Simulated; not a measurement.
## BiAs (hypothetical): pressure against volume, fitted and tested on a withheld row

System: BiAs (hypothetical), 1 Bi and 1 As in the cell, space group Fm-3m. From the study “BiAs (hypothetical, Fm-3m): a volume series of phonon spectra”.

Method: DFT PBEsol, scalar-relativistic, plane waves, PAW. Settings shared by all rows: cutoff 420 eV, 12×12×12 k-mesh, Gaussian occupations, smearing width 0.01 eV. Imaginary modes appear at V/V0 = 0.97, 0.985, 1, 1.015, 1.03 and 1.05, so too few stable volumes remain for a free-energy fit. The gap is near zero in part of this series and the runs use smearing, so partly filled states at the band edge can make or hide a soft mode on these k-meshes; denser meshes were not tried.

Each row is one run; the cell is scaled evenly and the fractional positions agree within 0.0002.

Computed values, one withheld (times on 4 threads of Arm Neoverse N1, shared host):

```csv
volume (Å³/atom),pressure (GPa),time
25.447,2.316,1.7 s
25.841,?,1.7 s
26.628,-1.025,1.8 s
27.022,-1.968,2.3 s
27.546,-3.109,1.8 s
```

**Question.** What pressure should the row at volume = 25.841 Å³/atom hold? Fit a suitable law to the other rows.

**Law.** The bulk modulus is B = −dP/d ln V, and it changes with volume, so the pressure is fitted as a parabola in u = ln(V/26.628). In symbols, P = c0 + c1 u + c2 u², with pressure in GPa.

**Fit.** Least squares on 4 rows gives c0 = -1.02348, c1 = -66.6846 and c2 = 152.645.

```csv
volume (Å³/atom),u,computed,fit,computed − fit
25.447,-0.045365,2.316,2.3158,0.0002
26.628,0,-1.025,-1.0235,-0.0015
27.022,0.014688,-1.968,-1.9700,0.0020
27.546,0.033894,-3.109,-3.1083,-0.0007
```

At V = 26.628, where u = 0, the slope gives B = −dP/d ln V = 66.7 GPa. The fit crosses zero pressure at u = -0.0148, V = 26.24 Å³/atom.

**Prediction.** At volume = 25.841 Å³/atom, u = -0.030001, so the law predicts 1.1145 GPa. The computed value is 1.113 GPa, 0.0015 below the prediction (0.1 % of it). The row lies between fitted rows, so this is an interpolation.

[Logs are printed without paths, hosts, clocks, repeated set-up lines and the standing remarks that a program may print on its own settings, such as how far it seeks lower states.]

[Hosts, paths, dates, database ids (printed as entryN), source tags and the programs' standing remarks are cut or masked in the printed files.]

[A step with changed settings may run another functional than the one named; its input shows which.]
